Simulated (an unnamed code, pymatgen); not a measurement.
# What cell gives these lines?

The list is the powder pattern of one crystalline phase, taken with neutrons of λ = 1.5402 Å. It contains Tl and Al.

Calculated pattern (pymatgen): kinematic powder neutron diffraction, constant wavelength, bound coherent scattering lengths of natural elements, Lorentz factor 1/(sin² θ cos θ), nuclear scattering alone, no thermal factor. Listed are lines of intensity 0.5 or more between 10° and 55°, the first 20.

| 2θ (°) | I |
| --- | --- |
| 20.456 | 4.5 |
| 21.995 | 9.2 |
| 22.711 | 1.4 |
| 24.293 | 16.0 |
| 27.009 | 23.4 |
| 30.895 | 16.8 |
| 31.823 | 7.9 |
| 34.119 | 20.1 |
| 35.100 | 100.0 |
| 38.249 | 27.4 |
| 40.967 | 1.3 |
| 42.838 | 2.3 |
| 44.858 | 21.2 |
| 45.120 | 21.0 |
| 47.548 | 8.8 |
| 49.774 | 1.7 |
| 50.017 | 1.7 |
| 50.740 | 4.0 |
| 50.852 | 0.7 |
| 51.897 | 8.0 |

Q: What are the crystal system, the lattice parameters and the possible space groups?

The lines index on orthorhombic axes, where 1/d² = h²/a² + k²/b² + l²/c². Least squares over the listed lines gives 1/a² = 0.062047, 1/b² = 0.003323 and 1/c² = 0.061364 Å⁻².

| 2θ (°) | 1/d² obs | hkl | 1/d² calc |
| --- | --- | --- | --- |
| 20.456 | 0.05316 | 040 | 0.05317 |
| 21.995 | 0.06136 | 001 | 0.06136 |
| 22.711 | 0.06537 | 110 | 0.06537 |
| 24.293 | 0.07465 | 021 | 0.07466 |
| 27.009 | 0.09195 | 130 | 0.09195 |
| 30.895 | 0.11963 | 060 | 0.11962 |
| 31.823 | 0.12673 | 111 | 0.12673 |
| 34.119 | 0.14512 | 150 | 0.14512 |
| 35.100 | 0.15332 | 131 | 0.15332 |
| 38.249 | 0.18099 | 061 | 0.18099 |
| 40.967 | 0.20648 | 151 | 0.20648 |
| 42.838 | 0.22487 | 170 | 0.22487 |
| 44.858 | 0.24546 | 002 | 0.24546 |
| 45.120 | 0.24819 | 200 | 0.24819 |
| 47.548 | 0.27403 | 081 | 0.27403 |
| 49.774 | 0.29862 | 042 | 0.29862 |
| 50.017 | 0.30136 | 240 | 0.30135 |
| 50.740 | 0.30955 | 201 | 0.30955 |
| 50.852 | 0.31083 | 112 | 0.31083 |
| 51.897 | 0.32284 | 221 | 0.32284 |

Cell: a = 4.0146 Å, b = 17.3477 Å, c = 4.0369 Å; volume 281.1 Å³. The axes may be named in another order, which changes the symbols below.

All indices obey h+k=2n, so the lattice is C-centred (C). The space group sets no further condition on zones or rows. Absences alone leave C222, Cmm2, C2mm, Cm2m and Cmmm; intensities must choose among them.

The lines alone don't give the cell's content. In the model, 4 formula units of Al2Tl fill the cell, 23.4 Å³ a site, density 6.10 g/cm³.

Structure used (Al₂Tl, Cmmm (no. 65)):

| site | atom | x | y | z |
| --- | --- | --- | --- | --- |
| 4i | Tl | 0 | 0.6696 | 0 |
| 2a | Al | 0 | 0 | 0 |
| 2c | Al | 1/2 | 0 | 1/2 |
| 4j | Al | 0 | 0.8935 | 1/2 |

A made-up structure: cell and coordinates come from a r2SCAN relaxation of a made-up starting structure.

What the underlying runs cost (Al2Tl), all on 4 threads of Intel Xeon Platinum 8581C at 2.30GHz (Emerald Rapids), shared host:

| program | run | level | atoms | k-mesh | cutoff | wall time |
| --- | --- | --- | --- | --- | --- | --- |
| pymatgen | neutron powder pattern | – | – | – | – | 0.96 s |
| unnamed code | cell relaxation | r2SCAN | 6 | 7×7×6 | 500 eV | 65 s |

[A formula made up here can match a known compound.]
